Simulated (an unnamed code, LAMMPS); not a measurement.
# Molecular dynamics of glassy 77SiO2-6SrO-3MgO-10CaO-3Fe2O3 (mol %) (89 atoms), part 3 of 3

Wanted: a short trajectory of glassy 77SiO2-6SrO-3MgO-10CaO-3Fe2O3 (mol %) (89 atoms) with its pair distributions.

unnamed code; Kohn-Sham DFT, PBE, PAW (set soft_2), plane waves.

The cell: 24 Si, 2 Sr, 1 Mg, 3 Ca, 2 Fe and 57 O. The quench rate of 100 K/ps is many orders above laboratory rates. The starting topology of bonds comes from the classical model. Without a Hubbard term or exact exchange, open shells on Fe are likely too delocalised. Only the Γ point is sampled, in a cell whose shortest periodic width is 11 Å.

So far, density (g/cm³): step 5 (structure statistics late in the run) 2.88.

## (6) Single point at the last frame

The last frame is solved once more, with the analyses that the dynamics left out.

File input.yaml:

```yaml
crystal:
  lattice:
    - [10.5227, 0.0, 0.0]
    - [0.0, 10.5227, 0.0]
    - [0.0, 0.0, 10.5227]
  atoms:
    - { symbol: Si, position: [0.72574, 0.56935, 0.64839] }
    - { symbol: Si, position: [0.94985, 0.94001, 0.24372] }
    - { symbol: Si, position: [0.20443, 0.89398, 0.90216] }
    - { symbol: Si, position: [0.32122, 0.87985, 0.61831] }
    - { symbol: Si, position: [0.84872, 0.15428, 0.12776] }
    - { symbol: Si, position: [0.30923, 0.47992, 0.78432] }
    - { symbol: Si, position: [0.49081, 0.67435, 0.72185] }
    - { symbol: Si, position: [0.07089, 0.74787, 0.56794] }
    - { symbol: Si, position: [0.20903, 0.26698, 0.1383] }
    - { symbol: Si, position: [0.44968, 0.11768, 0.49875] }
    - { symbol: Si, position: [0.91759, 0.93453, 0.94263] }
    - { symbol: Si, position: [0.59803, 0.65094, 0.004] }
    - { symbol: Si, position: [0.82899, 0.85373, 0.68252] }
    - { symbol: Si, position: [0.57918, 0.44025, 0.2055] }
    - { symbol: Si, position: [0.76774, 0.3946, 0.41315] }
    - { symbol: Si, position: [0.56384, 0.14305, 0.21918] }
    - { symbol: Si, position: [0.0589, 0.64212, 0.30065] }
    - { symbol: Si, position: [0.97153, 0.36372, 9.0e-05] }
    - { symbol: Si, position: [0.89981, 0.67197, 0.04868] }
    - { symbol: Si, position: [0.28641, 0.36844, 0.52344] }
    - { symbol: Si, position: [0.0457, 0.36636, 0.37033] }
    - { symbol: Si, position: [0.7517, 0.31078, 0.80507] }
    - { symbol: Si, position: [0.42953, 0.03476, 0.98476] }
    - { symbol: Si, position: [0.35433, 0.59841, 0.35819] }
    - { symbol: Sr, position: [0.6449, 0.78197, 0.4116] }
    - { symbol: Sr, position: [0.18987, 0.17823, 0.79241] }
    - { symbol: Mg, position: [0.07694, 0.6361, 0.82628] }
    - { symbol: Ca, position: [0.29984, 0.92893, 0.24892] }
    - { symbol: Ca, position: [0.78613, 0.12855, 0.47791] }
    - { symbol: Ca, position: [0.3073, 0.5799, 0.04581] }
    - { symbol: Fe, position: [0.46968, 0.31576, 0.97481], spin: -5.0 }
    - { symbol: Fe, position: [0.64675, 0.06027, 0.75981], spin: 5.0 }
    - { symbol: O, position: [0.94715, 0.76002, 0.93228] }
    - { symbol: O, position: [0.97707, 0.67901, 0.18069] }
    - { symbol: O, position: [0.06961, 0.97274, 0.90801] }
    - { symbol: O, position: [0.42205, 0.73952, 0.36069] }
    - { symbol: O, position: [0.44829, 0.80805, 0.65434] }
    - { symbol: O, position: [0.30855, 0.50767, 0.47361] }
    - { symbol: O, position: [0.99681, 0.51012, 0.35906] }
    - { symbol: O, position: [0.50199, 0.05003, 0.11849] }
    - { symbol: O, position: [0.25911, 0.92816, 0.75667] }
    - { symbol: O, position: [0.81341, 0.91967, 0.82666] }
    - { symbol: O, position: [0.20651, 0.74957, 0.92118] }
    - { symbol: O, position: [0.43471, 0.45067, 0.86637] }
    - { symbol: O, position: [0.28232, 0.36322, 0.67882] }
    - { symbol: O, position: [0.66759, 0.30731, 0.45871] }
    - { symbol: O, position: [0.908, 0.29928, 0.40088] }
    - { symbol: O, position: [0.89865, 0.90241, 0.10277] }
    - { symbol: O, position: [0.34418, 0.00046, 0.52379] }
    - { symbol: O, position: [0.74625, 0.67725, 0.05883] }
    - { symbol: O, position: [0.53519, 0.1333, 0.62212] }
    - { symbol: O, position: [0.09863, 0.89549, 0.2727] }
    - { symbol: O, position: [0.52291, 0.99514, 0.86907] }
    - { symbol: O, position: [0.58047, 0.60438, 0.61668] }
    - { symbol: O, position: [0.47982, 0.7121, 0.06564] }
    - { symbol: O, position: [0.87809, 0.30257, 0.10525] }
    - { symbol: O, position: [0.57553, 0.65967, 0.85035] }
    - { symbol: O, position: [0.26925, 0.13825, 0.18006] }
    - { symbol: O, position: [0.2138, 0.62667, 0.27607] }
    - { symbol: O, position: [0.71829, 0.93862, 0.6035] }
    - { symbol: O, position: [0.58985, 0.49882, 0.0611] }
    - { symbol: O, position: [0.86956, 0.08402, 0.99084] }
    - { symbol: O, position: [0.12794, 0.33518, 0.24421] }
    - { symbol: O, position: [0.29152, 0.94965, 0.01507] }
    - { symbol: O, position: [0.54003, 0.29284, 0.19672] }
    - { symbol: O, position: [0.32686, 0.35885, 0.07673] }
    - { symbol: O, position: [0.36382, 0.2494, 0.4694] }
    - { symbol: O, position: [0.06952, 0.61877, 0.64504] }
    - { symbol: O, position: [0.78408, 0.7063, 0.67519] }
    - { symbol: O, position: [0.79025, 0.52006, 0.51451] }
    - { symbol: O, position: [0.10471, 0.28215, 0.00904] }
    - { symbol: O, position: [0.13426, 0.33835, 0.49465] }
    - { symbol: O, position: [0.20725, 0.80712, 0.56036] }
    - { symbol: O, position: [0.722, 0.44759, 0.74645] }
    - { symbol: O, position: [0.64372, 0.25482, 0.90375] }
    - { symbol: O, position: [0.35272, 0.61239, 0.71614] }
    - { symbol: O, position: [0.46327, 0.51145, 0.28425] }
    - { symbol: O, position: [0.97696, 0.5246, 0.01555] }
    - { symbol: O, position: [0.19133, 0.50198, 0.87274] }
    - { symbol: O, position: [0.7049, 0.46784, 0.28595] }
    - { symbol: O, position: [0.77163, 0.18295, 0.70767] }
    - { symbol: O, position: [0.89376, 0.33436, 0.87046] }
    - { symbol: O, position: [0.37397, 0.16944, 0.92533] }
    - { symbol: O, position: [0.71671, 0.12496, 0.20371] }
    - { symbol: O, position: [0.0153, 0.73406, 0.42348] }
    - { symbol: O, position: [0.97839, 0.86192, 0.64375] }
    - { symbol: O, position: [0.82411, 0.91946, 0.3556] }
    - { symbol: O, position: [0.9588, 0.1024, 0.22444] }
    - { symbol: O, position: [0.5251, 0.08024, 0.35779] }
magnetization:
  spin_polarized: true
kpoints:
  mp_grid: { grid: [1, 1, 1] }
hamiltonian:
  xc: pbe
scf:
  occupations: { method: fermi_dirac, width: 0.025 }
  lower_state_search: "off"
output:
  forces: true
  stress: true
  populations: true
  dos:
    method: { smearing: { sigma: 0.1 } }
    de: 0.1
    projected: { site_lists: { Ca: [Ca], Fe: [Fe], Mg: [Mg], O: [O], Si: [Si] } }
  eigenvalues: true
  write_density: true
  write_potential: true
  volumetric_format: npy
  elf: true
```

Launch:

```console
dft run input.yaml --threads 4 --pin off --max-ram 8192MiB --backend cpu --events-out ev --progress --plain --runs-dir out
```

Numbers of over 12 decimals in the logs are rounded to 6 here.

What it wrote:

```text
[...]
Crystal: 89 atoms, lattice volume = 1165.149 Å³
Basis set: ecut = 420 eV, 22887 PW (Γ), exchange–correlation on 144×144×144 points (8 copies of the dense FFT grid, shifted against one another)
Bands: 359, of which v1, the nominal top of the filled ones, is band 265 counted from 1 (264 counted from 0)
Symmetry: 1 space group operations
[...]
k-points: 1
[...]
Starting moments: Σ|m| = 10 μB on 2 of 89 sites
[...]
SCF iter   1: F=—  HF=-71194.472831 eV  |F-HF|=—  |Δ(HF+E_count)|=         —  Δρ=1.28e-1 (↑1.28e-1 ↓1.28e-1)  dr2=8.06e2  dr2_m=6.39e1  M=-0.038 μB ∫|m|=0.848 μB  β_m=0.30  ethr=3.10e-3  ⟨swp⟩=7.5  Hψ=3417  notcnv=0  defer=146
[...]
SCF iter  24: F=-71112.087161 eV  HF=-71112.087162 eV  |F-HF|=3.68e-8  |Δ(HF+E_count)|=   1.89e-8  Δρ=1.30e-6 (↑1.30e-6 ↓1.25e-6)  dr2=5.11e-8  dr2_m=2.69e-9  M=-0.000 μB ∫|m|=9.869 μB  ethr=1.89e-11  ⟨swp⟩=21.0  Hψ=7113  notcnv=0
SCF 1 converged in 24 iterations: F = -71112.087161 eV  dr2 = 5.11e-8
[...]
SCF converged after 24 iterations
Magnetization: -0.0000 μB (265.0000 up, 265.0000 down)
Absolute magnetization: 9.8718 μB (∫|ρ↑−ρ↓|, with the PAW one-centre terms)
[...]
Per-site moments (μB) at R_I (Å): [(2.309730960725974e-5, 0.656526), (9.857748240941581e-5, 0.671072), (2.1780450111390968e-5, 0.632306), (6.198872295493335e-6, 0.638484), (1.399306089419673e-6, 0.663407), [...]
Free energy (F): -71112.087161 eV
[...]
Internal energy: -71112.087154 eV  (E = F + TS)
E sigma→0 (E₀):  -71112.087158 eV
Entropy (-TS):   -0.000008 eV (-0.000 meV/atom)
Fermi energy:    5.604411 eV
[...]
--- Forces (eV/Å), atoms counted from 1 ---
  atom   1  Si     0.91553054    -2.93458062    -1.10607105
  atom   2  Si     0.07161256     0.68500231     2.49154340
  atom   3  Si    -0.42106909    -0.02824761    -1.07925105
  atom   4  Si    -0.30196367     1.71688461     1.96504493
  atom   5  Si     1.30753517    -1.50244539    -0.73004207
  atom   6  Si     0.55650833     0.06134390    -0.75335041
  atom   7  Si     0.02614058     0.00533160    -0.28753142
  atom   8  Si    -3.18445473    -0.65879910    -0.33085899
  atom   9  Si     1.67202059    -0.25456577    -2.45618329
  atom  10  Si    -0.00595618     0.96763149    -0.08652265
  atom  11  Si     0.49042745     0.55105819     3.60344146
  atom  12  Si     0.99591770    -1.06946421     0.93143219
  atom  13  Si    -0.96088900     1.40415508    -0.31318261
  atom  14  Si    -0.80882784     1.86841293     0.67424885
[...]
atom  88  O     -0.18884691    -0.66192035     0.68514919
  atom  89  O     -0.85803913     0.20869998     1.30668056
  max |Σ_I F_I| component: 6.30e-5 eV/Å
--- Stress (GPa, compression-positive) ---
        0.356209       2.221390       1.241771
        2.221386       3.321378      -0.208497
        1.241773      -0.208496       1.764082
  P = ⅓ Tr σ = 1.8139 GPa (18.139 kbar)
--- Band table (eV) ---
[...]
--- Löwdin populations: 89 sites ---
  site symbol       q [e]    m [muB]
     0     Si      2.2495     0.0001
     1     Si      2.4012     0.0002
     2     Si      2.3330     0.0001
[...]
88      O      6.8138     0.0018
  spilling = 0.012687 (of n_electrons = 530.000000)
```

Wall time 52 s (4 threads of Arm Neoverse V2, shared host); peak memory 2.5 GiB; 3.4 min of CPU time.

Read from the output:

| Property | Result |
| --- | --- |
| free energy | -71112.0872 eV |
| free energy per atom | -799.0122 eV/atom |
| SCF cycles | 24 |
| pressure | 1.814 GPa |
| r.m.s. force component | 1.089 eV/Å |
| longest force | 5.573 eV/Å |
| Fermi energy | 5.604 eV |
| gap (highest filled to lowest empty level) | 0.5841 eV |
| absolute moment | 9.872 μB |
| spilling of the projection | 0.01269 |

Length of the force by element:

```tsv
element	coordination	atoms	mean length of the force (eV/Å)	spread	least	most
Ca	all	3	0.970	0.321	0.579	1.37
Fe	all	2	1.04	0.0386	0.999	1.08
Mg	all	1	0.927	0	0.927	0.927
O	all	57	1.43	0.821	0.173	5.52
Si	all	24	2.27	1.14	0.289	5.57
Sr	all	2	0.811	0.047	0.764	0.858
```

Löwdin charges by element (they lack the spilled electrons, 0.076 e an atom on average):

```tsv
element	coordination	atoms	mean charge (e)	spread	least	most
Ca	all	3	1.77	0.0027	1.77	1.78
Fe	all	2	1.52	0.0203	1.50	1.54
Mg	all	1	1.64	0	1.64	1.64
O	all	57	-0.840	0.0722	-1.03	-0.764
Si	all	24	1.71	0.0471	1.60	1.78
Sr	all	2	1.83	0.0079	1.82	1.84
```

Magnetic moments by element:

```tsv
element	coordination	atoms	mean moment (μB)	spread	least	most
Ca	all	3	-5.0e-4	6.0e-4	-0.0014	1.0e-4
Fe	all	2	0.0198	3.60	-3.58	3.62
Mg	all	1	-1.0e-4	0	-1.0e-4	-1.0e-4
O	all	57	-5.0e-4	0.0491	-0.169	0.151
Si	all	24	1.0e-4	0.0013	-0.0032	0.0048
Sr	all	2	-8.0e-4	0.0015	-0.0023	8.0e-4
```

States in the cell by windows of 1 eV, zero at the Fermi level; the larger projections on atomic orbitals stand beside the total:

```tsv
from (eV)	to (eV)	total up	total down	O p	Si p	Fe d
-14	-12	0.0	0.0	0.0	0.0	0.0
-12	-11	2.0	2.0	2.6	0.2	0.0
-11	-10	5.3	5.3	7.1	0.6	0.0
-10	-9	6.4	6.3	8.8	1.2	0.0
-9	-8	8.4	8.4	12.2	2.4	0.0
-8	-7	13.7	14.1	20.9	5.0	0.4
-7	-6	11.9	12.2	18.0	3.1	1.2
-6	-5	23.8	23.7	38.0	3.7	2.3
-5	-4	31.3	28.8	51.5	2.6	2.7
-4	-3	28.2	30.4	52.5	1.6	1.9
-3	-2	25.8	25.0	46.6	1.0	1.5
-2	-1	14.4	14.3	26.1	0.6	1.2
-1	0	4.9	5.2	9.1	0.2	0.5
0	1	3.0	3.7	1.1	0.1	5.4
1	2	1.3	1.3	0.6	0.0	1.8
2	3	1.7	1.0	0.2	0.1	0.4
3	4	1.0	1.0	0.1	0.2	0.0
4	5	11.1	11.2	1.6	3.7	0.0
```

Between -26 and -14 eV lie 144 more states.

The stored curve holds about 496 of the 530 electrons; the rest, give or take the few that broadening carries across the Fermi level, lie in deeper levels below its range.

Not all projections were asked for or kept, so they needn't add up to the total.

The levels nearest the highest filled one (over half full), pooled over k-points and spins:

```tsv
level less the highest filled one (eV)	occupation
-0.523	1
-0.304	1
-0.240	1
-0.237	1
-0.002	1
0	1
0.584	0
0.665	0
0.876	0
0.924	0
0.985	0
1.09	0
```

Spin density in the ac plane at fractional y = 0.299, with atoms of Si and Fe and O within 0.2 Å of it.

Ten even steps from '_' (-6.4 e/Å³) to '@' (0.0 e/Å³), each cell a mean:
```
@@@@@@@@@@@@@@@@@@@@@@@@%%--__++@@@@@@@@@@@@@@@@@@@@@@@@@@@@
@@@@@@@@@@@@@@@@@@@@@@@@@@##**%%@@@@@@@@@@@@@@@@@@@@@@@@@@@@
@@@@@@@@@@@@@@@@@@@@@@@@@@@@@@@@@@@@@@@@@@@@@@@@@@@@@@@@@@@@
@@@@@@@@@@@@@@@@@@@@@@@@@@@@@@@@@@@@@@@@@@@@@@@@@@@@@@@@@@@@
@@@@@@@@@@@@@@@@@@@@@@@@@@@@@@@@@@@@@@@@@@@@@@@@@@@@@@@@@@@@
@@@@@@@@@@@@@@@@@@@@@@@@@@@@@@@@@@@@@@@@@@@@@@@@@@@@@@@@@@@@
@@@@@@@@@@@@@@@@@@@@@@@@@@@@@@@@@@@@@@@@@@@@@@@@@@@@@@@@@@@@
@@@@@@@@@@@@@@@@@@@@@@@@@@@@@@@@@@@@@@@@@@@@@@@@@@@@@@@@@@@@
@@@@@@@@@@@@@@@@@@@@@@@@@@@@@@@@@@@@@@@@@@@@@@@@@@@@@@@@@@@@
@@@@@@@@@@@@@@@@@@@@@@@@@@@@@@@@@@@@@@@@@@@@@@@@@@@@@@@@@@@@
@@@@@@@@@@@@@@@@@@@@@@@@@@@@@@@@@@@@@@@@@@@@@@@@@@@@@@@@@@@@
@@@@@@@@@@@@@@@@@@@@@@@@@@@@@@@@@@@@@@@@@@@@@@@@@@@@@@@@@@@@
@@@@@@@@@@@@@@@@@@@@@@@@@@@@@@@@@@@@@@@@@@@@@@@@@@@@@@@@@@@@
@@@@@@@@@@@@@@@@@@@@@@@@@@@@@@@@@@@@@@@@@@@@@@@@@@@@@@@@@@@@
@@@@@@@@@@@@@@@@@@@@@@@@@@@@@@@@@@@@@@@@@@@@@@@@@@@@@@@@@@@@
@@@@@@@@@@@@@@@@@@@@@@@@@@@@@@@@@@@@@@@@@@@@@@@@@@@@@@@@@@@@
@@@@@@@@@@@@@@@@@@@@@@@@@@@@@@@@@@@@@@@@@@@@@@@@@@@@@@@@@@@@
@@@@@@@@@@@@@@@@@@@@@@@@@@@@@@@@@@@@@@@@@@@@@@@@@@@@@@@@@@@@
@@@@@@@@@@@@@@@@@@@@@@@@@@@@@@@@@@@@@@@@@@@@@@@@@@@@@@@@@@@@
@@@@@@@@@@@@@@@@@@@@@@@@@@@@@@@@@@@@@@@@@@@@@@@@@@@@@@@@@@@@
@@@@@@@@@@@@@@@@@@@@@@@@@@@@@@@@@@@@@@@@@@@@@@@@@@@@@@@@@@@@
@@@@@@@@@@@@@@@@@@@@@@@@@@@@@@@@@@@@@@@@@@@@@@@@@@@@@@@@@@@@
@@@@@@@@@@@@@@@@@@@@@@@@@@@@@@@@@@@@@@@@@@@@@@@@@@@@@@@@@@@@
@@@@@@@@@@@@@@@@@@@@@@@@@@##++##@@@@@@@@@@@@@@@@@@@@@@@@@@@@
```
Columns run along a (10.5 Å), rows up along c (10.5 Å). Atoms in or near the plane, at fractional coordinates: Si at (0.75, 0.81), Fe at (0.47, 0.97), O at (0.67, 0.46), O at (0.91, 0.40), O at (0.88, 0.11), O at (0.54, 0.20), O at (0.10, 0.01).

Valence density in the ac plane at fractional y = 0.299, with atoms of Si and Fe and O within 0.2 Å of it. It is the smooth field of the valence electrons, not physical close to the nuclei.

Ten steps, logarithmic in the rise over the least value, from '0' (0 e/Å³) to '9' (23 e/Å³), each cell a mean:
```
235652100012599842222100011221
112221000001367632454211123432
100000000000122112455321246642
000000000000000001233211245542
000000100000000000112101223321
000000111100000000001111111000
000000123210000000000111100000
000000134320000000000011000000
000000123210000000000000000000
000111111110000000000000000000
001332211222100000011100000000
013554322344310001245421001100
113554212355410001467632123332
212332111234310001366532236663
211111000111100000133321236764
111211000000000000011110124543
112332100000000111000000001111
024564210000001343200000000000
013564210000013676310000000000
002333211110013676310000123310
001121112221112343200001356631
112222123443111111000001367642
235543223333233210000000245532
246763111222478631000000012221
```
Columns run along a (10.5 Å), rows up along c (10.5 Å). Atoms in or near the plane, at fractional coordinates: Si at (0.75, 0.81), Fe at (0.47, 0.97), O at (0.67, 0.46), O at (0.91, 0.40), O at (0.88, 0.11), O at (0.54, 0.20), O at (0.10, 0.01).

Mean Löwdin charges: Ca +1.77, Fe +1.52, Mg +1.64, O -0.84, Si +1.71, Sr +1.83 e (they miss 1.3 % of the electrons, so they add up to more than the cell's charge). The cell holds a total moment of -1.1e-5 μB, from site moments of up to 3.6 μB that point both ways; no search proves this magnetic order the lowest. The largest share in the top eV of filled states is O p (92 % of the projected weight), and in the lowest eV of empty states Fe d (80 % of the projected weight).

A closer look about O40, picked at random: 11 atoms, nearest first, numbered in the order of the input, with positions taken from that point.

```tsv
atom	x	y	z	distance (Å)	Löwdin charge (e)	moment (μB)	Fx	Fy	Fz (eV/Å)
O40	0.00	0.00	0.00	0.00	-0.79	0.00	-0.47	-1.08	-0.39
Si16	0.65	0.98	1.06	1.58	1.76	0.00	1.73	0.08	1.12
Si23	-0.76	-0.16	-1.41	1.61	1.67	0.00	-1.49	0.25	-1.83
O89	0.24	0.32	2.52	2.55	-0.81	0.00	-0.86	0.21	1.31
O84	2.26	0.79	0.90	2.56	-0.79	0.00	-0.55	0.49	0.22
O64	-2.21	-1.06	-1.09	2.68	-0.80	0.00	3.14	1.38	0.12
O53	0.22	-0.58	-2.62	2.70	-0.81	0.15	0.45	-1.02	0.44
O58	-2.45	0.93	0.65	2.70	-0.94	-0.01	0.00	-0.82	0.58
O65	0.40	2.56	0.82	2.71	-0.78	-0.02	-0.42	-0.73	-0.59
O83	-1.35	1.26	-2.03	2.74	-0.91	-0.13	-0.12	-0.11	-0.06
Ca28	-2.13	-1.27	1.37	2.83	1.78	0.00	-0.92	0.29	0.03
```

## (7) Summary of results

- mean temperature, second half: 470.5 K
- temperature swing, second half: 38.17 K
- slope of the conserved energy against time, by least squares: 0.192 meV/atom/ps
- free energy per atom: -799.0122 eV/atom
- pressure: 1.814 GPa
- r.m.s. force component: 1.089 eV/Å
- gap (highest filled to lowest empty level): 0.5841 eV
- wall time of the 3 DFT runs: 21 min

In words: Over the second half of 60 fs the temperature averages 471 K, rising from about 412 to 486 K (means over the first and last quarter of that half). The conserved energy stays within 0.075 meV/atom, peak to peak. The mean temperature of 471 K lies well off the 600 K of the input, so the thermostat hasn't yet brought the run to equilibrium. The run spans 0.06 ps, too short for its means to be equilibrium values. The highest filled and lowest empty levels differ by 0.584 eV (at Γ alone); a semilocal functional tends to put such gaps too low. In a disordered cell it changes from sample to sample, and tail or defect levels can set it. The cell holds a total moment of -1.1e-5 μB, from site moments of up to 3.6 μB that point both ways; no search proves this magnetic order the lowest.

What to keep in mind: In the spin-polarised runs the search for a state of lower energy was switched off. The run was spin polarised, started with 1 moments up and 1 down in a pattern of our own, ending at 0.0 μB in the cell; that starting order needn't be the real material's, and it bears on forces, charges and levels. With open d shells in the cell, the gap can be one between d levels of these ions, not the gap of the host. The pressure of 1.8 GPa is that of one thermal frame at a volume set beforehand, without the kinetic term.

[Logs are printed without paths, hosts, clocks, repeated set-up lines and the standing remarks that a program may print on its own settings, such as how far it seeks lower states.]

[Hosts, paths, dates, database ids (printed as entryN), source tags and the programs' standing remarks are cut or masked in the printed files.]
